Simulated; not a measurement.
Computed results, one entry a study.

```
Phonon-limited resistivity of BaNiAu in the AlB2 type
1.0
     4.43452    0.00000    0.00000
    -2.21726    3.84041    0.00000
     0.00000    0.00000    4.57839
Ba Au Ni
1 1 1
Direct
  0.00000 0.00000 0.00000
  0.33333 0.66667 0.50000
  0.66667 0.33333 0.50000
# method: DFT PBE, scalar-relativistic, plane waves, PAW
# program: unnamed code
# settings of one run: cutoff 420 eV, 6×6×6 k-mesh, Methfessel-Paxton occupations, smearing width 0.2 eV, 12×12×12 scattering mesh, 3×3×2 q-mesh
# cost: 8 runs, 24 min in all on 4 threads of Arm Neoverse V2, shared host (the runs of this entry)
# notes: The structure was built from a prototype and need not be the compound’s stable phase. This run has no spin polarisation, although Ni can carry a moment. The program’s warnings: eigensolver not converged. The resistivity is not converged: the component that moves most changes by 23 % between the two finest meshes at 300 K. No spin–orbit coupling, which matters for Au. The structure is a hand-built model. In the run quoted no mode is imaginary at the wavevectors of the 3×3×2 mesh; wavevectors off that mesh are interpolated. Only scattering by harmonic phonons counts; impurities, grain boundaries and thermal expansion are left out. [rest of the remark cut]
# run: PBE, q 3×3×2, k 6×6×6, scattering 12×12×12 (scattering mesh 12×12×12)
# coupling constant λ: 0.139
# log mean phonon energy ħω_log: 10.8 meV
# states at the Fermi level: 1.03 states/eV/spin/cell
# resistivity at 300 K: 12.7, 12.7, 33.9 μΩ cm (xx, yy, zz)
# Drude plasma energy: 3.77, 3.77, 2.56 eV (xx, yy, zz)
# resistivity times mean free path: 14.4, 14.4, 44.8 × 10⁻¹⁶ Ω m² (xx, yy, zz)
# Hall coefficient at 300 K: -50, -50, -8.3 (field along x, y, z) × 10⁻¹¹ m³/C
# change between its two finest scattering meshes: λ 7 %, resistivity at 300 K 23 %
# time of that run: 11 min
```

[Logs are printed without paths, hosts, clocks, repeated set-up lines and the standing remarks that a program may print on its own settings, such as how far it seeks lower states.]

[Hosts, paths, dates, database ids (printed as entryN), source tags and the programs' standing remarks are cut or masked in the printed files.]
